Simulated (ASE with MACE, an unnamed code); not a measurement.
# Which site? Al in place of Cu in Σ13 (320)[001] symmetric tilt boundary in Cu with 13 % Al, 5 of 10 solute atoms at the boundaries (76 atoms)

Aim: make Al in place of Cu at several sites of Σ13 (320)[001] symmetric tilt boundary in Cu with 13 % Al, 5 of 10 solute atoms at the boundaries (76 atoms), relax each, and compare their energies.

Calculated with the unnamed code; Kohn-Sham DFT, PBE, PAW (set soft_2), plane waves.

### Step 1. The starting structure

The cell holds 76 atoms: 66 Cu and 10 Al. Its edges and angles: a = 7.370 Å, b = 6.894 Å, c = 19.810 Å, α = 90.0°, β = 90.0°, γ = 74.5°. It derives from Cu and Al. Two grains of Cu, mirror images, two boundaries a cell, the joint chosen and relaxed with the MACE-MP-0b2 potential; the cell scaled by Vegard's rule for 10 Al among 76 atoms, 5 of them put at random on the 25 sites nearest the other grain and the rest on the 25 sites farthest from it; atoms relaxed with that potential at fixed cell. Lattice constants are starting values near those of PBE. Regions: lower grain, 42 atoms (34 Cu and 8 Al); upper grain, 34 atoms (32 Cu and 2 Al).

### Step 2. Single point at the start

The forces at the start show how far the geometry lies from a minimum of this functional.

Contents of input.yaml:

```yaml
crystal:
  lattice:
    - [7.36996, 0.0, 0.0]
    - [1.84249, 6.64319, 0.0]
    - [0.0, 0.0, 19.8096]
  atoms:
    - { symbol: Cu, position: [0.187, 0.26453, 0.99865] }
    - { symbol: Cu, position: [0.29603, 0.83466, 0.99832] }
    - { symbol: Cu, position: [0.37862, 0.47203, 0.05773] }
    - { symbol: Cu, position: [0.47631, 0.07628, 0.06388] }
    - { symbol: Cu, position: [0.07489, 0.70495, 0.08777] }
    - { symbol: Cu, position: [0.17016, 0.31203, 0.12457] }
    - { symbol: Cu, position: [0.26456, 0.92311, 0.13776] }
    - { symbol: Cu, position: [0.35983, 0.54257, 0.17702] }
    - { symbol: Cu, position: [0.45768, 0.15094, 0.19418] }
    - { symbol: Cu, position: [0.05924, 0.77294, 0.22247] }
    - { symbol: Cu, position: [0.15185, 0.38222, 0.24893] }
    - { symbol: Cu, position: [0.23965, 0.99577, 0.27553] }
    - { symbol: Cu, position: [0.33965, 0.61621, 0.30442] }
    - { symbol: Al, position: [0.43034, 0.21512, 0.32457] }
    - { symbol: Cu, position: [0.0363, 0.85294, 0.36274] }
    - { symbol: Cu, position: [0.13245, 0.46244, 0.37749] }
    - { symbol: Cu, position: [0.22862, 0.07183, 0.41337] }
    - { symbol: Cu, position: [0.32894, 0.6993, 0.43478] }
    - { symbol: Cu, position: [0.42261, 0.30805, 0.444] }
    - { symbol: Cu, position: [0.0207, 0.93199, 0.50219] }
    - { symbol: Al, position: [0.12241, 0.51661, 0.50253] }
    - { symbol: Cu, position: [0.37958, 0.47179, 0.93882] }
    - { symbol: Cu, position: [0.47993, 0.07169, 0.9332] }
    - { symbol: Cu, position: [0.0755, 0.69387, 0.90525] }
    - { symbol: Cu, position: [0.17672, 0.30468, 0.87192] }
    - { symbol: Cu, position: [0.278, 0.91092, 0.85575] }
    - { symbol: Cu, position: [0.36679, 0.54214, 0.81936] }
    - { symbol: Cu, position: [0.46592, 0.14456, 0.80567] }
    - { symbol: Cu, position: [0.05892, 0.77048, 0.77488] }
    - { symbol: Cu, position: [0.15389, 0.38412, 0.75027] }
    - { symbol: Cu, position: [0.25243, 0.99607, 0.72681] }
    - { symbol: Cu, position: [0.34833, 0.61885, 0.69643] }
    - { symbol: Cu, position: [0.44777, 0.22157, 0.68253] }
    - { symbol: Cu, position: [0.04605, 0.83845, 0.64448] }
    - { symbol: Cu, position: [0.14251, 0.45211, 0.62697] }
    - { symbol: Cu, position: [0.2282, 0.06666, 0.59458] }
    - { symbol: Cu, position: [0.33204, 0.69551, 0.56737] }
    - { symbol: Al, position: [0.44446, 0.27998, 0.56268] }
    - { symbol: Al, position: [0.67502, 0.2715, 0.99922] }
    - { symbol: Cu, position: [0.78816, 0.84329, 0.99636] }
    - { symbol: Cu, position: [0.88395, 0.47419, 0.05809] }
    - { symbol: Cu, position: [0.98321, 0.08147, 0.06121] }
    - { symbol: Cu, position: [0.573, 0.7035, 0.08948] }
    - { symbol: Cu, position: [0.67208, 0.31507, 0.124] }
    - { symbol: Al, position: [0.77498, 0.92727, 0.13543] }
    - { symbol: Cu, position: [0.85491, 0.55695, 0.17825] }
    - { symbol: Cu, position: [0.96542, 0.15222, 0.19353] }
    - { symbol: Al, position: [0.53395, 0.78293, 0.223] }
    - { symbol: Al, position: [0.65663, 0.3709, 0.24795] }
    - { symbol: Cu, position: [0.75222, 0.9896, 0.27282] }
    - { symbol: Al, position: [0.86015, 0.6175, 0.30457] }
    - { symbol: Cu, position: [0.94412, 0.21942, 0.3224] }
    - { symbol: Cu, position: [0.53334, 0.84611, 0.35575] }
    - { symbol: Cu, position: [0.63354, 0.46415, 0.373] }
    - { symbol: Cu, position: [0.72566, 0.08016, 0.40574] }
    - { symbol: Al, position: [0.80294, 0.7196, 0.43925] }
    - { symbol: Cu, position: [0.91906, 0.3061, 0.44197] }
    - { symbol: Cu, position: [0.50785, 0.93432, 0.50296] }
    - { symbol: Cu, position: [0.62183, 0.51108, 0.50202] }
    - { symbol: Cu, position: [0.88665, 0.46441, 0.93954] }
    - { symbol: Al, position: [0.99728, 0.06366, 0.9316] }
    - { symbol: Cu, position: [0.57862, 0.69663, 0.90759] }
    - { symbol: Cu, position: [0.67402, 0.30602, 0.87344] }
    - { symbol: Cu, position: [0.76932, 0.91712, 0.85822] }
    - { symbol: Cu, position: [0.86398, 0.5449, 0.82062] }
    - { symbol: Cu, position: [0.9642, 0.14816, 0.80401] }
    - { symbol: Cu, position: [0.55981, 0.76958, 0.77344] }
    - { symbol: Cu, position: [0.65827, 0.38293, 0.75038] }
    - { symbol: Cu, position: [0.75431, 0.99479, 0.728] }
    - { symbol: Cu, position: [0.84849, 0.61996, 0.69635] }
    - { symbol: Cu, position: [0.94743, 0.22043, 0.67984] }
    - { symbol: Cu, position: [0.53826, 0.85066, 0.64355] }
    - { symbol: Cu, position: [0.63788, 0.46072, 0.6283] }
    - { symbol: Cu, position: [0.74838, 0.05971, 0.59877] }
    - { symbol: Cu, position: [0.82445, 0.69392, 0.56868] }
    - { symbol: Cu, position: [0.92412, 0.29989, 0.56036] }
kpoints:
  mp_grid: { grid: [2, 2, 1] }
hamiltonian:
  xc: pbe
scf:
  occupations: { method: fermi_dirac, width: 0.1 }
output:
  forces: true
```

The run is started by

```console
$ dft run input.yaml --threads 5 --pin off --max-ram 81920MiB --backend cuda --events-out ev --progress --plain --runs-dir out
```

Numbers of over 12 decimals in the logs are rounded to 6 here.

The program printed:

```text
[...]
Pseudopotentials: kind: paw
Pseudopotential: Cu, paw, valence charge 19, recommended cutoff 420 eV (normal), Cu.paw
Pseudopotential: Al, paw, valence charge 3, recommended cutoff 420 eV (normal), Al.paw
[... 5 lines on functional and potentials left out ...]
device memory: the entry about to start is reckoned to put 16.6 GiB on a device that reports 78.6 GiB free
GPU FFT provider: cuFFT
GPU libraries: cuBLAS 13.8.2, cuFFT 12.4.0, cuSOLVER 12.3.4
Crystal: 76 atoms, lattice volume = 969.879 Å³
Basis set: ecut = 420 eV, 18961 PW (Γ), exchange–correlation on 100×96×270 points (8 copies of the dense FFT grid, shifted against one another)
Bands: 718, of which v1, the nominal top of the filled ones, is band 642 counted from 1 (641 counted from 0)
Symmetry: 1 space group operations
Space group: P1 (ITA 1), of the structure as read, at distance tolerance 9.9e-5 Å
k-points: 4
[... 5 lines on functional and potentials left out ...]
Initial density: superposition of atomic densities (neutral atoms: chi_scale 0, normalization atom), corrected by the library's trained network
Initial wavefunctions: pseudopotential atomic-orbital guess
GPU buffer pool allocated for 324000 grid points (all kernels)
GPU transforms: local potential and band sums: pruned to the plane-wave sphere, on 50×48×135
[...]
SCF iter   1: F=—  HF=-442638.241988 eV  |F-HF|=—  |Δ(HF+E_count)|=         —  Δρ=4.98e-3  dr2=2.70e0  ethr=1.77e-3  ⟨swp⟩=5.0  Hψ=8523  notcnv=0  defer=139
preconditioner: auto → Kerker (q_TF=auto, 2.859 Å⁻¹)  [metal: Δε(μ)=0.027 eV  Ē_g=6.754 eV  σ=0.100 eV  W_gap=0.07  n_scr=378 (ndim 8)  ℏωp=32.8 eV  f_vac=0.001  D(μ)=17.59/eV (n_scr^D=90)]
[...]
SCF iter  10: F=—  HF=-442638.183565 eV  |F-HF|=—  |Δ(HF+E_count)|=   6.23e-8  Δρ=1.14e-5  dr2=9.95e-7  ethr=1.35e-10  ⟨swp⟩=2.0  Hψ=5290  notcnv=0  defer=146
SCF iter  11: F=-442638.183565 eV  HF=-442638.183565 eV  |F-HF|=8.09e-8  |Δ(HF+E_count)|=   2.00e-7  Δρ=1.78e-6  dr2=9.44e-8  ethr=7.79e-12  ⟨swp⟩=2.0  Hψ=10509  notcnv=0
SCF 1 converged in 11 iterations: F = -442638.183565 eV  dr2 = 9.44e-8
[...]
SCF converged after 11 iterations
Free energy (F): -442638.183565 eV
Harris-Foulkes:  -442638.183565 eV  (|F-HF|=8.09e-8)
Internal energy: -442637.525082 eV  (E = F + TS)
E sigma→0 (E₀):  -442637.854323 eV
Entropy (-TS):   -0.658483 eV (-8.664 meV/atom)
Fermi energy:    14.744700 eV
--- Per-component energies (eV) ---
[...]
Σ components = -442638.183565   (vs F -442638.183565, Δ=0.00e0)
--- Forces (eV/Å), atoms counted from 1 ---
  atom   1  Cu    -0.01226271     0.01874437    -0.05610066
  atom   2  Cu     0.01539213     0.12035145    -0.00577038
  atom   3  Cu    -0.01763811    -0.09726127     0.00282608
  atom   4  Cu     0.05515780     0.10247649    -0.00794200
[...]
atom  76  Cu    -0.02819210     0.09586807     0.01275384
  max |Σ_I F_I| component: 3.25e-5 eV/Å
```

The job ended after 3 s (1 × NVIDIA H100 80GB HBM3 with 5 threads of AMD EPYC 7R13 (Zen 3), shared host; peak memory 1.3 GiB; 5.5 s of CPU time).

In the SCF lines HF is the Harris–Foulkes energy and dr2 the Hartree energy of the density residual, in eV; the loop may stop once dr2 is under the threshold and the program's other checks hold. Hψ counts applications of the Hamiltonian.

That memory is the host's; the program planned 16.6 GiB on the GPU.

The r.m.s. force at the start is 0.054 eV/Å.

### Step 3. Relaxation

With the cell held, the atoms are moved downhill towards a nearby minimum.

Contents of input.yaml:

```yaml
crystal:
  lattice:
    - [7.36996, 0.0, 0.0]
    - [1.84249, 6.64319, 0.0]
    - [0.0, 0.0, 19.8096]
  atoms:
    [... the 76 atom lines of step 2 ...]
kpoints:
  mp_grid: { grid: [2, 2, 1] }
hamiltonian:
  xc: pbe
scf:
  occupations: { method: fermi_dirac, width: 0.1 }
output:
  forces: true
relax:
  f_tol: 0.05
  max_steps: 150
```

The program printed:

```text
[...]
GPU FFT provider: cuFFT
GPU libraries: cuBLAS 13.8.2, cuFFT 12.4.0, cuSOLVER 12.3.4
Crystal: 76 atoms, lattice volume = 969.879 Å³
Basis set: ecut = 420 eV, 18961 PW (Γ), exchange–correlation on 100×96×270 points (8 copies of the dense FFT grid, shifted against one another)
Bands: 771, of which v1, the nominal top of the filled ones, is band 642 counted from 1 (641 counted from 0)
Symmetry: 1 space group operations
[...]
k-points: 4
[...]
GPU buffer pool allocated for 324000 grid points (all kernels)
[...]
SCF iter   1: F=—  HF=-442638.243869 eV  |F-HF|=—  |Δ(HF+E_count)|=         —  Δρ=5.00e-3  dr2=2.65e0  ethr=1.77e-3  ⟨swp⟩=5.0  Hψ=10714  notcnv=0  defer=274
[...]
SCF iter   8: F=-442638.183548 eV  HF=-442638.183565 eV  |F-HF|=1.73e-5  |Δ(HF+E_count)|=   8.71e-6  Δρ=1.71e-5  dr2=1.80e-5  ethr=4.87e-9  ⟨swp⟩=3.0  Hψ=8107  notcnv=0
SCF 1 converged in 8 iterations: F = -442638.183548 eV  dr2 = 1.80e-5
[...]
relax step   1: F+E_penalty+E_count = -442638.18354775 eV  Δ(F+E_penalty+E_count) = +0.000e0 eV  max|allowed force component| = 1.880e-1 eV/Å  Δτ_max = 0.0000 Å  (8 SCF iters, dr2 threshold 6.25e-5 eV, accepted)
[...]
relax step   2: F+E_penalty+E_count = -442638.22697254 eV  Δ(F+E_penalty+E_count) = -4.342e-2 eV  max|allowed force component| = 1.232e-1 eV/Å  Δτ_max = 0.0224 Å  (9 SCF iters, accepted)
[...]
relax step   3: F+E_penalty+E_count = -442638.26790586 eV  Δ(F+E_penalty+E_count) = -4.093e-2 eV  max|allowed force component| = 9.650e-2 eV/Å  Δτ_max = 0.1817 Å  (12 SCF iters, accepted)
[...]
relax step   4: F+E_penalty+E_count = -442638.28481230 eV  Δ(F+E_penalty+E_count) = -1.691e-2 eV  max|allowed force component| = 1.839e-2 eV/Å  Δτ_max = 0.0805 Å  (9 SCF iters, dr2 threshold 4.00e-6 eV, accepted)
[...]
relax step   5: F+E_penalty+E_count = -442638.28481327 eV  Δ(F+E_penalty+E_count) = -9.633e-7 eV  max|allowed force component| = 1.837e-2 eV/Å  Δτ_max = 0.0000 Å  (6 SCF iters, accepted)
SCF converged after 6 iterations
Free energy (F): -442638.284813 eV
[...]
Internal energy: -442637.644565 eV  (E = F + TS)
E sigma→0 (E₀):  -442637.964689 eV
Entropy (-TS):   -0.640248 eV (-8.424 meV/atom)
Fermi energy:    14.743971 eV
[...]
--- Forces (eV/Å), atoms counted from 1 ---
  atom   1  Cu    -0.00144007     0.00204011    -0.00292063
  atom   2  Cu     0.00199396     0.00083863     0.00055110
  atom   3  Cu    -0.00193133    -0.00133339    -0.00229943
  atom   4  Cu     0.00028595     0.00110888     0.00131819
  atom   5  Cu     0.00073648    -0.00189767    -0.00591124
  atom   6  Cu     0.00184647     0.00100786    -0.00239417
  atom   7  Cu     0.00018790     0.00078637    -0.00112795
  atom   8  Cu     0.00033873     0.00240408    -0.00681439
  atom   9  Cu     0.00236766     0.00270701     0.00036268
  atom  10  Cu     0.00095076    -0.00028120     0.00056886
  atom  11  Cu     0.00240860     0.00041319     0.00705557
  atom  12  Cu     0.00473946     0.00353610     0.00044631
  atom  13  Cu     0.00367597    -0.00037061    -0.00514607
  atom  14  Al    -0.00977491    -0.00320267     0.00218059
[...]
atom  75  Cu    -0.00120585     0.00158957     0.00267830
  atom  76  Cu    -0.00398654     0.00541591    -0.00216918
  max |Σ_I F_I| component: 5.12e-6 eV/Å
--- Relaxed structure (5 steps of the walk, 5 accepted, 0 SCFs on fresh bases) ---
  F+E_penalty+E_count = -442638.28481327 eV   max|allowed force component| = 1.837e-2 eV/Å
  atoms:
    - { symbol: Cu, position: [0.187340, 0.263477, 0.998745] }
    - { symbol: Cu, position: [0.295188, 0.842336, 0.998331] }
    - { symbol: Cu, position: [0.374613, 0.474630, 0.057758] }
    - { symbol: Cu, position: [0.475931, 0.084257, 0.064336] }
[...]
- { symbol: Cu, position: [0.923395, 0.291901, 0.559826] }
```

The job ended after 7.9 s (1 × NVIDIA H100 80GB HBM3 with 5 threads; peak memory 1.4 GiB).

That memory is the host's; the program planned 16.9 GiB on the GPU.

The relaxation converged after 5 steps, 0.101 eV below its start, with a largest force component of 0.018 eV/Å.

### Step 4. Single point at the relaxed geometry

The electronic structure is read at the final geometry, in a run of its own.

Contents of input.yaml:

```yaml
crystal:
  lattice:
    - [7.36996, 0.0, 0.0]
    - [1.84249, 6.64319, 0.0]
    - [0.0, 0.0, 19.8096]
  atoms:
    - { symbol: Cu, position: [0.18734, 0.26348, 0.99874] }
    - { symbol: Cu, position: [0.29519, 0.84234, 0.99833] }
    - { symbol: Cu, position: [0.37461, 0.47463, 0.05776] }
    - { symbol: Cu, position: [0.47593, 0.08426, 0.06434] }
    - { symbol: Cu, position: [0.07385, 0.71207, 0.0878] }
    - { symbol: Cu, position: [0.16562, 0.31909, 0.12497] }
    [... 64 atom lines left out ...]
    - { symbol: Cu, position: [0.95129, 0.21354, 0.67919] }
    - { symbol: Cu, position: [0.54125, 0.84015, 0.64335] }
    - { symbol: Cu, position: [0.64153, 0.4539, 0.62797] }
    - { symbol: Cu, position: [0.74994, 0.05082, 0.59936] }
    - { symbol: Cu, position: [0.83192, 0.6835, 0.56848] }
    - { symbol: Cu, position: [0.9234, 0.2919, 0.55983] }
kpoints:
  mp_grid: { grid: [2, 2, 1] }
hamiltonian:
  xc: pbe
scf:
  occupations: { method: fermi_dirac, width: 0.1 }
output:
  forces: true
  stress: true
  populations: true
  dos:
    method: { smearing: { sigma: 0.08 } }
    de: 0.1
    projected:
      site_lists:
        Al: [Al]
        Cu: [Cu]
        lower_grain: [0, 1, 2, 3, 4, 5, 6, 7, 8, 9, 10, 11, 12, 13, 14, 15, 16, 17, 18, 19, 20, 38, 39, 40, 41, 42, 43, 44, 45, 46, 47, 48, 49, 50, 51, 52, 53, 54, 55, 56, 57, 58]
        upper_grain: [21, 22, 23, 24, 25, 26, 27, 28, 29, 30, 31, 32, 33, 34, 35, 36, 37, 59, 60, 61, 62, 63, 64, 65, 66, 67, 68, 69, 70, 71, 72, 73, 74, 75]
  eigenvalues: true
  write_density: true
  write_potential: true
  volumetric_format: npy
```

The program printed:

```text
[...]
GPU FFT provider: cuFFT
GPU libraries: cuBLAS 13.8.2, cuFFT 12.4.0, cuSOLVER 12.3.4
Crystal: 76 atoms, lattice volume = 969.879 Å³
Basis set: ecut = 420 eV, 18961 PW (Γ), exchange–correlation on 100×96×270 points (8 copies of the dense FFT grid, shifted against one another)
Bands: 771, of which v1, the nominal top of the filled ones, is band 642 counted from 1 (641 counted from 0)
Symmetry: 1 space group operations
[...]
k-points: 4
[...]
GPU buffer pool allocated for 324000 grid points (all kernels)
[...]
SCF iter   1: F=—  HF=-442638.345003 eV  |F-HF|=—  |Δ(HF+E_count)|=         —  Δρ=4.99e-3  dr2=2.62e0  ethr=1.77e-3  ⟨swp⟩=5.0  Hψ=10707  notcnv=0  defer=285
[...]
SCF iter  11: F=-442638.284809 eV  HF=-442638.284810 eV  |F-HF|=5.09e-8  |Δ(HF+E_count)|=   2.28e-7  Δρ=1.44e-6  dr2=5.95e-8  ethr=7.79e-12  ⟨swp⟩=10.2  Hψ=23230  notcnv=0
SCF 1 converged in 11 iterations: F = -442638.284809 eV  dr2 = 5.95e-8
[...]
SCF converged after 11 iterations
Free energy (F): -442638.284809 eV
[...]
Internal energy: -442637.644560 eV  (E = F + TS)
E sigma→0 (E₀):  -442637.964685 eV
Entropy (-TS):   -0.640250 eV (-8.424 meV/atom)
Fermi energy:    14.743970 eV
[...]
--- Forces (eV/Å), atoms counted from 1 ---
  atom   1  Cu    -0.00162275     0.00206699    -0.00217127
  atom   2  Cu     0.00187406     0.00074011     0.00066925
  atom   3  Cu    -0.00162732    -0.00126174    -0.00304820
  atom   4  Cu     0.00031121     0.00113951     0.00097671
  atom   5  Cu     0.00080945    -0.00199852    -0.00598182
  atom   6  Cu     0.00171333     0.00088490    -0.00220475
  atom   7  Cu     0.00035084     0.00071523    -0.00100247
  atom   8  Cu     0.00042304     0.00246256    -0.00666816
  atom   9  Cu     0.00225376     0.00268160     0.00062786
  atom  10  Cu     0.00074169    -0.00043620     0.00080429
  atom  11  Cu     0.00262401     0.00054301     0.00723358
  atom  12  Cu     0.00493111     0.00355969     0.00001018
  atom  13  Cu     0.00349583    -0.00061585    -0.00496973
  atom  14  Al    -0.01010689    -0.00289929     0.00233483
[...]
atom  75  Cu    -0.00107377     0.00148296     0.00300688
  atom  76  Cu    -0.00397787     0.00549754    -0.00296426
  max |Σ_I F_I| component: 1.16e-5 eV/Å
--- Stress (GPa, compression-positive) ---
       -1.674015       0.043413       0.113629
        0.043413      -4.128848      -0.363137
        0.113629      -0.363137       0.502470
  P = ⅓ Tr σ = -1.7668 GPa (-17.668 kbar)
--- Band table (eV) ---
[...]
--- Löwdin populations: 76 sites ---
  site symbol       q [e]
     0     Cu     18.7715
     1     Cu     18.7417
     2     Cu     18.7732
[...]
75     Cu     18.7730
  spilling = 0.007710 (of n_electrons = 1284.000000)
```

The job ended after 4.6 s (1 × NVIDIA H100 80GB HBM3 with 5 threads; peak memory 2.1 GiB; 11 s of CPU time).

That memory is the host's; the program planned 18.7 GiB on the GPU.

Read from the output:

```yaml
free_energy: -442638.2848 eV
free_energy_per_atom: -5824.1880 eV/atom
scf_cycles: 11
pressure: -1.767 GPa
r_m_s_force_component: 0.00386 eV/Å
longest_force: 0.02026 eV/Å
fermi_energy: 14.74 eV
levels_partly_filled_by_over_2_per_cent: 35
spilling_of_the_projection: 0.00771
```

(Part 1 of 3 ends here.)

[Logs are printed without paths, hosts, clocks, repeated set-up lines and the standing remarks that a program may print on its own settings, such as how far it seeks lower states.]

[Hosts, paths, dates, database ids (printed as entryN), source tags and the programs' standing remarks are cut or masked in the printed files.]
